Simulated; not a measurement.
# From contact to tunnelling in a linear Hf chain, part 5 of 5

How fast does the current decay across a gap in a linear Hf chain?

DFT PBE, plane waves, PAW; relaxation of a chain's period (the session's first sound run).

So far, conductance of the junction (G₀): step 4 (transmission, stretch of the bond -0.2 Å) 4.10; step 9 (stretch of the bond 1.8 Å) 0.741; step 11 (stretch of the bond 2.5 Å) 0.347; step 12 (stretch of the bond 3.3 Å) 0.106; step 13 (stretch of the bond 4.2 Å) 0.0240.

### 16. A varied input

This step: DFT PBE, plane waves, PAW; transmission of a junction in a chain; changed: output.transmission.e_range = [-5, 2], output.transmission.de = 0.02.

The atoms of the transmission run (1.2 Å) are kept and the input is varied, to see whether the result depends on it.

Input file input.yaml:

```yaml
crystal:
  lattice:
    - [7.5, 0.0, 0.0]
    - [0.0, 7.5, 0.0]
    - [0.0, 0.0, 32.4029102285]
  atoms:
    - { symbol: Hf, position: [0.5, 0.5, 0.0], spin: 0.17 }
    - { symbol: Hf, position: [0.5, 0.5, 0.080247191], spin: 0.17 }
    - { symbol: Hf, position: [0.5, 0.5, 0.160494382], spin: 0.17 }
    - { symbol: Hf, position: [0.5, 0.5, 0.240741572], spin: 0.17 }
    - { symbol: Hf, position: [0.5, 0.5, 0.320988763], spin: 0.17 }
    - { symbol: Hf, position: [0.5, 0.5, 0.401235954], spin: 0.17 }
    - { symbol: Hf, position: [0.5, 0.5, 0.518516855], spin: 0.17 }
    - { symbol: Hf, position: [0.5, 0.5, 0.598764046], spin: 0.17 }
    - { symbol: Hf, position: [0.5, 0.5, 0.679011237], spin: 0.17 }
    - { symbol: Hf, position: [0.5, 0.5, 0.759258428], spin: 0.17 }
    - { symbol: Hf, position: [0.5, 0.5, 0.839505618], spin: 0.17 }
    - { symbol: Hf, position: [0.5, 0.5, 0.919752809], spin: 0.17 }
magnetization:
  spin_polarized: true
kpoints:
  mp_grid: { grid: [1, 1, 4] }
scf:
  occupations: { method: fermi_dirac, width: 0.05 }
hamiltonian:
  xc: pbe
output:
  transmission:
    e_range: [-5, 2]
    de: 0.02
    kmesh: [1, 1]
    reduced_basis: true
    leads: [[11, 0]]
  dos: { projected: true, e_range: [-4, 3] }
  write_potential: true
  write_density: true
  volumetric_format: npy
```

Started as:

```console
dft run input.yaml --threads 4 --pin off --max-ram 8192MiB --backend cpu --events-out ev --progress --plain --runs-dir out
```

Numbers of over 12 decimals in the logs are rounded to 6 here.

The program printed:

```text
[...]
Crystal: 12 atoms, lattice volume = 1822.664 Å³
Basis set: ecut = 420 eV, 35637 PW (Γ)
Bands: 189, of which v1, the nominal top of the filled ones, is band 156 counted from 1 (155 counted from 0)
Symmetry: 16 space group operations
[...]
k-points: 3 of 4
[...]
Starting moments: Σ|m| = 2.04 μB on 12 of 12 sites
[...]
SCF iter   1: F=—  HF=-188603.837214 eV  |F-HF|=—  |Δ(HF+E_count)|=         —  Δρ=1.52e-2 (↑1.50e-2 ↓1.52e-2)  dr2=3.33e1  dr2_m=2.18e-2  M=0.729 μB ∫|m|=0.733 μB  β_m=0.30  ethr=3.10e-3  ⟨swp⟩=6.7  Hψ=4017  notcnv=0
[...]
SCF iter  23: F=-188605.350421 eV  HF=-188605.350421 eV  |F-HF|=4.66e-10  |Δ(HF+E_count)|=   1.16e-9  Δρ=2.08e-7 (↑1.90e-7 ↓2.08e-7)  dr2=1.03e-9  dr2_m=5.33e-10  M=4.438 μB ∫|m|=6.797 μB  ethr=1.82e-11  ⟨swp⟩=3.0  Hψ=2718  notcnv=0
SCF 1 converged in 23 iterations: F = -188605.350421 eV  dr2 = 1.03e-9
[...]
transmission: 82 of 492 steps passed
transmission: 123 of 492 steps passed
[...]
transmission: 492 of 492 steps passed
[...]
SCF converged after 23 iterations
Magnetization: 4.4382 μB (158.2191 up, 153.7809 down)
Absolute magnetization: 6.8453 μB (∫|ρ↑−ρ↓|, with the PAW one-centre terms)
[...]
Per-site moments (μB) at R_I (Å): [(0.020759, 1.072600), (0.156276, 1.072600), (0.038674, 1.072600), (0.125653, 1.072600), (0.073093, 1.072600), (0.492215, 1.072600), (0.492215, 1.072600), (0.073093, 1.072600), (0.125653, 1.072600), (0.038674, 1.072600), (0.156276, 1.072600), (0.020759, 1.072600)]
Free energy (F): -188605.350421 eV
[...]
Internal energy: -188605.152341 eV  (E = F + TS)
E sigma→0 (E₀):  -188605.251381 eV
Entropy (-TS):   -0.198080 eV (-16.507 meV/atom)
Fermi energy:    0.204883 eV
[...]
--- Band table (eV; the first three rows and the last of 6) ---
  k-point 0 ↑: bands = [... 152 lower, -0.3212, -0.1965, 0.0784, 0.0784, 0.1330, 0.1511, 0.2212, 0.2622, ... 29 higher]
  k-point 1 ↑: bands = [... 152 lower, -0.2669, -0.0776, 0.0402, 0.0402, 0.0895, 0.1560, 0.2006, 0.2897, ... 29 higher]
  k-point 2 ↑: bands = [... 152 lower, -0.2107, -0.0994, -0.0066, -0.0066, 0.1654, 0.1709, 0.1822, 0.3179, ... 29 higher]
  k-point 2 ↓: bands = [... 152 lower, -0.0065, 0.2083, 0.3671, 0.4040, 0.4293, 0.4293, 0.4510, 0.4638, ... 29 higher]
--- Transmission ---
  basis      : 497 plane waves across, 41 finite elements along
  points     : 1, standing for a mesh of 1 x 1
[...]
filled         : 46.1 meV under the level at which it is neutral
    channels       : 4.000000e0 up, 4.000000e0 down
[...]
junction   : crystal 0 to crystal 0, -0.60 to 29.20 Å
    transmission   : 1.105785e0 up, 1.134293e0 down
[...]
conductance    : 1.5847e14 S/m² at 300 K (1.5839e14 on every other energy)
[...]
resistance     : 4.5692e-3 Ω µm² beyond half of each lead's own
```

Elapsed: 6 min, on 4 threads of Arm Neoverse V2, shared host; peak memory 5.9 GiB; 23 min of CPU time.

Numbers from this step:

- energy at zero smearing: -188605.2514 eV
- total moment: 4.438 μB
- absolute moment: 6.845 μB
- transmission at the energy nearest the Fermi level, spin up: 1.106
- transmission at the energy nearest the Fermi level, spin down: 1.134
- step of the lead's Hamiltonian: 163.2 meV
- conductance of the lead as this run defines it: 4.178 G₀
- conductance of the junction: 1.150 G₀

Table of transmission by energy, zero at the Fermi level:

```csv
energy (eV),spin up,spin down
-5.000,0,0
-4.800,0,0
-4.600,0,0
-4.400,0,0
-4.200,0,0
-4.000,0,3.0e-7
-3.800,0,7.0e-4
-3.600,0.139,0.0383
-3.400,0.808,0.193
-3.200,0.855,0.169
-3.000,0.670,0.252
-2.800,0.678,0.516
-2.600,0.856,0.738
-2.400,0.958,0.701
-2.200,0.896,0.615
-2.000,0.639,0.684
-1.800,0.425,0.925
-1.600,0.374,0.980
-1.400,0.467,0.917
-1.200,0.739,0.998
-1.000,1.35,0.903
-0.800,1.25,0.681
-0.600,1.73,0.760
-0.460,2.05,0.812
-0.400,1.93,0.822
-0.200,1.24,0.956
0.000,1.11,1.13
0.100,2.06,1.23
0.200,1.31,1.40
0.280,2.31,1.79
0.400,1.60,2.74
0.480,1.56,2.94
0.600,1.81,2.64
0.660,1.89,2.30
0.800,1.56,1.75
1.000,1.32,2.13
1.080,1.70,3.38
1.200,1.07,1.37
1.400,0.985,1.18
1.600,0.874,1.19
1.800,0.935,1.05
2.000,1.02,1.12
```

Site moment by atom:

```csv
atom,site moment (μB)
Hf1,0.021
Hf2,0.156
Hf3,0.039
Hf4,0.126
Hf5,0.073
Hf6,0.492
Hf7,0.492
Hf8,0.073
Hf9,0.126
Hf10,0.039
Hf11,0.156
Hf12,0.021
```

It took 6 min against 4.4 min for the run it varies, and the conductance is 1.15 G₀ against 1.15 G₀.

The two runs compared:

```csv
quantity,this run,the run it varies,difference
"transmission at the energy nearest the Fermi level, spin up",1.1058,1.1062,-3.9e-4
"transmission at the energy nearest the Fermi level, spin down",1.1343,1.1300,0.00425
conductance of the junction (G₀),1.1505,1.1508,-2.9e-4
```

### 17. A varied input

This step: DFT PBE, plane waves, PAW; transmission of a junction in a chain; changed: scf.mixing = {"algorithm": "anderson", "beta": 0.005, "ndim": 1}, scf.max_iter = 60.

The input of the transmission run (1.2 Å) is made doubtful on purpose.

Changes to input.yaml since step 16:

```diff
@@ -24,2 +24,4 @@
   occupations: { method: fermi_dirac, width: 0.05 }
+  mixing: { algorithm: anderson, beta: 0.005, ndim: 1 }
+  max_iter: 60
 hamiltonian:
@@ -28,4 +30,4 @@
   transmission:
-    e_range: [-5, 2]
-    de: 0.02
+    e_range: [-2, 2]
+    de: 0.035
     kmesh: [1, 1]
```

The program printed:

```text
Engine: dft, aarch64-unknown-linux-gnu
Pseudopotentials: kind: paw
Pseudopotential: Hf, paw, valence charge 26, recommended cutoff 420 eV (normal), Hf.paw
Functional definition: PBE
  parameter kappa = 0.804
  parameter beta = 0.066725
  exchange = pbe_x(kappa = kappa, mu = beta*pi^2/3)
  correlation = pbe_c(beta = beta)
Crystal: 12 atoms, lattice volume = 1822.664 Å³
Basis set: ecut = 420 eV, 35637 PW (Γ)
Bands: 189, of which v1, the nominal top of the filled ones, is band 156 counted from 1 (155 counted from 0)
Symmetry: 16 space group operations
Space group: P4/mmm (ITA 123), of the structure as read, at distance tolerance 1.2e-4 Å
Magnetic group: BNS 123.339 (UNI 999), of the structure as read, at distance tolerance 1.2e-4 Å
k-points: 3 of 4
Non-local potential: Hf, projectors of the file, l = 0: 3, l = 1: 2, l = 2: 2, l = 3: 3
PAW form: soft (Blöchl's): semilocal exchange-correlation on the pseudo side does not see the compensation charge
PAW one-centre angular grid: Hf, 590 points (default); XC on 64 Gauss nodes
Initial density: superposition of atomic densities (neutral atoms: chi_scale 0, normalization atom)
Starting moments: Σ|m| = 2.04 μB on 12 of 12 sites
Initial wavefunctions: pseudopotential atomic-orbital guess
Functional: x = pbe(κ = 0.804, μ = 0.219515), c = pbe(β = 0.066725)
SCF iter   1: F=—  HF=-188603.837214 eV  |F-HF|=—  |Δ(HF+E_count)|=         —  Δρ=1.52e-2 (↑1.50e-2 ↓1.52e-2)  dr2=3.33e1  dr2_m=2.18e-2  M=0.729 μB ∫|m|=0.733 μB  β_m=0.01  ethr=3.10e-3  ⟨swp⟩=6.7  Hψ=4017  notcnv=0
Mixer restart at iter 1: flushing history
preconditioner: auto → LDOS  [metal: Δε(μ)=0.035 eV  Ē_g=11.418 eV  σ=0.050 eV  W_gap=0.17  n_scr=280 (ndim 1)  ℏωp=12.8 eV  f_vac=0.640  D(μ)=22.71/eV (n_scr^D=102)  β=0.005 kept]
spin=Collinear: LDOS preconditioning applied to the charge; magnetization (m = ρ↑ − ρ↓) channel mixes plain (no charge-response kernel on spin).
SCF iter   2: F=—  HF=-188603.834394 eV  |F-HF|=—  |Δ(HF+E_count)|=   2.82e-3  Δρ=1.51e-2 (↑1.49e-2 ↓1.51e-2)  dr2=3.31e1  dr2_m=2.15e-2  M=0.727 μB ∫|m|=0.732 μB  β_m=0.01  ethr=3.10e-3  ⟨swp⟩=1.0  Hψ=1308  notcnv=0
SCF iter   3: F=—  HF=-188603.834026 eV  |F-HF|=—  |Δ(HF+E_count)|=   3.69e-4  Δρ=1.50e-2 (↑1.48e-2 ↓1.50e-2)  dr2=3.27e1  dr2_m=2.12e-2  M=0.726 μB ∫|m|=0.731 μB  β_m=0.01  ethr=3.10e-3  ⟨swp⟩=1.0  Hψ=1134  notcnv=0
SCF iter   4: F=—  HF=-188603.830066 eV  |F-HF|=—  |Δ(HF+E_count)|=   3.96e-3  Δρ=1.49e-2 (↑1.47e-2 ↓1.49e-2)  dr2=3.23e1  dr2_m=2.09e-2  M=0.725 μB ∫|m|=0.729 μB  β_m=0.01  ethr=3.10e-3  ⟨swp⟩=1.0  Hψ=1134  notcnv=0
SCF iter   5: F=—  HF=-188603.825161 eV  |F-HF|=—  |Δ(HF+E_count)|=   4.90e-3  Δρ=1.49e-2 (↑1.46e-2 ↓1.49e-2)  dr2=3.19e1  dr2_m=2.06e-2  M=0.724 μB ∫|m|=0.729 μB  β_m=0.01  ethr=3.10e-3  ⟨swp⟩=1.0  Hψ=1134  notcnv=0
SCF iter   6: F=—  HF=-188603.820075 eV  |F-HF|=—  |Δ(HF+E_count)|=   5.09e-3  Δρ=1.48e-2 (↑1.45e-2 ↓1.48e-2)  dr2=3.15e1  dr2_m=2.03e-2  M=0.723 μB ∫|m|=0.728 μB  β_m=0.01  ethr=3.10e-3  ⟨swp⟩=1.0  Hψ=1134  notcnv=0
SCF iter   7: F=—  HF=-188603.815108 eV  |F-HF|=—  |Δ(HF+E_count)|=   4.97e-3  Δρ=1.47e-2 (↑1.45e-2 ↓1.47e-2)  dr2=3.12e1  dr2_m=2.00e-2  M=0.722 μB ∫|m|=0.727 μB  β_m=0.01  ethr=3.10e-3  ⟨swp⟩=1.0  Hψ=1134  notcnv=0
SCF iter   8: F=—  HF=-188603.810373 eV  |F-HF|=—  |Δ(HF+E_count)|=   4.73e-3  Δρ=1.46e-2 (↑1.44e-2 ↓1.46e-2)  dr2=3.08e1  dr2_m=1.98e-2  M=0.721 μB ∫|m|=0.726 μB  β_m=0.01  ethr=3.10e-3  ⟨swp⟩=1.0  Hψ=1134  notcnv=0
SCF iter   9: F=—  HF=-188603.805927 eV  |F-HF|=—  |Δ(HF+E_count)|=   4.45e-3  Δρ=1.45e-2 (↑1.43e-2 ↓1.45e-2)  dr2=3.04e1  dr2_m=1.95e-2  M=0.721 μB ∫|m|=0.726 μB  β_m=0.01  ethr=3.10e-3  ⟨swp⟩=1.0  Hψ=1134  notcnv=0
[...]
SCF iter  57: F=—  HF=-188603.848142 eV  |F-HF|=—  |Δ(HF+E_count)|=   4.30e-3  Δρ=1.08e-2 (↑1.07e-2 ↓1.08e-2)  dr2=1.72e1  dr2_m=8.99e-3  M=0.711 μB ∫|m|=0.724 μB  β_m=0.01  ethr=3.10e-3  ⟨swp⟩=1.0  Hψ=1134  notcnv=0
SCF iter  58: F=—  HF=-188603.854554 eV  |F-HF|=—  |Δ(HF+E_count)|=   6.41e-3  Δρ=1.08e-2 (↑1.06e-2 ↓1.08e-2)  dr2=1.70e1  dr2_m=8.83e-3  M=0.711 μB ∫|m|=0.725 μB  β_m=0.01  ethr=3.10e-3  ⟨swp⟩=4.7  Hψ=6249  notcnv=0
SCF iter  59: F=—  HF=-188603.858999 eV  |F-HF|=—  |Δ(HF+E_count)|=   4.44e-3  Δρ=1.07e-2 (↑1.05e-2 ↓1.07e-2)  dr2=1.68e1  dr2_m=8.68e-3  M=0.712 μB ∫|m|=0.725 μB  β_m=0.01  ethr=3.10e-3  ⟨swp⟩=3.8  Hψ=5718  notcnv=0
SCF iter  60: F=—  HF=-188603.863548 eV  |F-HF|=—  |Δ(HF+E_count)|=   4.55e-3  Δρ=1.06e-2 (↑1.05e-2 ↓1.06e-2)  dr2=1.66e1  dr2_m=8.53e-3  M=0.712 μB ∫|m|=0.726 μB  β_m=0.01  ethr=3.10e-3  ⟨swp⟩=4.0  Hψ=5682  notcnv=0
Error: did not converge after 60 iterations: dr2 = 1.66e1 (threshold 1.00e-7), under the density mixer `anderson`; raise `scf.max_iter`, which need not help a stalled SCF, or adjust the mixing (`scf.mixing`) or, under a smearing, its width (`scf.occupations.width`, in either direction: another width is another result); this SCF holds its density and magnetisation to the symmetry operations that it keeps, and cannot e [...]
```

The job ended after 3.9 min (4 threads; peak memory 5 GiB).

Residual by cycle:

cycle, log10 residual and a bar from the least value:
```
        1        1.5 ##############################
        6        1.5 ############################
       12        1.5 #########################
       17        1.4 ######################
       22        1.4 ###################
       28        1.4 ################
       33        1.4 ##############
       39        1.3 ###########
       44        1.3 ########
       49        1.3 ######
       55        1.2 ###
       60        1.2
```

No converged result was reached; the numbers in the log don't describe the system.

After 60 cycles the residual stands at 17, against 23 at cycle 31 and a least value of 17. The cap of 60 cycles in the input ended the loop.

The program's message: “Error: did not converge after 60 iterations: dr2 = 1.66e1 (threshold 1.00e-7), under the density mixer `anderson`; raise `scf.max_iter`, which need not help a stalled SCF, or adjust the mixing (`scf.m …”

The fault put into the input: mixing far too weak (scf.mixing).

### 18. Summary of results

* conductance, bond stretched by -0.2 Å: 4.10 G₀
* conductance, bond stretched by 0.3 Å: 3.87 G₀
* conductance, bond stretched by 0.7 Å: 2.02 G₀
* conductance, bond stretched by 1.2 Å: 1.15 G₀
* conductance, bond stretched by 1.8 Å: 0.741 G₀
* conductance, bond stretched by 2.5 Å: 0.347 G₀
* conductance, bond stretched by 3.3 Å: 0.106 G₀
* conductance, bond stretched by 4.2 Å: 0.0240 G₀
* mean slope of −ln G over the 4 widest gaps: 1.44 per Å, one decade in 1.60 Å

What this shows: The conductance falls from 4.10 G₀ to 0.0240 G₀ as the bond goes from -0.2 to 4.2 Å of stretch. The fit over the 4 widest gaps begins near contact or bends, so its slope of 1.44 per Å is a mean and no vacuum decay constant. The other bonds were kept at the relaxed length, so the jump to contact of a real chain is absent. Transport is coherent and elastic here: the atoms are frozen, so scattering by vibrations plays no part. Spin-orbit coupling is left out, which matters for the bands of heavy atoms. No search over magnetic orders was made; another may lie lower. In 8 runs the program finds the step of the lead's Hamiltonian too large, so longer leads may change the transmission. One term of the program's error estimate for a conductance, of a junction or of the perfect wire, reaches 78 % in this session. For the perfect chain only parallel moments were started; its antiparallel and spiral orders were not tested. The lead's cell of one atom keeps the chain straight and evenly spaced; a zigzag or dimerised form may lie lower.

[Logs are printed without paths, hosts, clocks, repeated set-up lines and the standing remarks that a program may print on its own settings, such as how far it seeks lower states.]

[Hosts, paths, dates, database ids (printed as entryN), source tags and the programs' standing remarks are cut or masked in the printed files.]
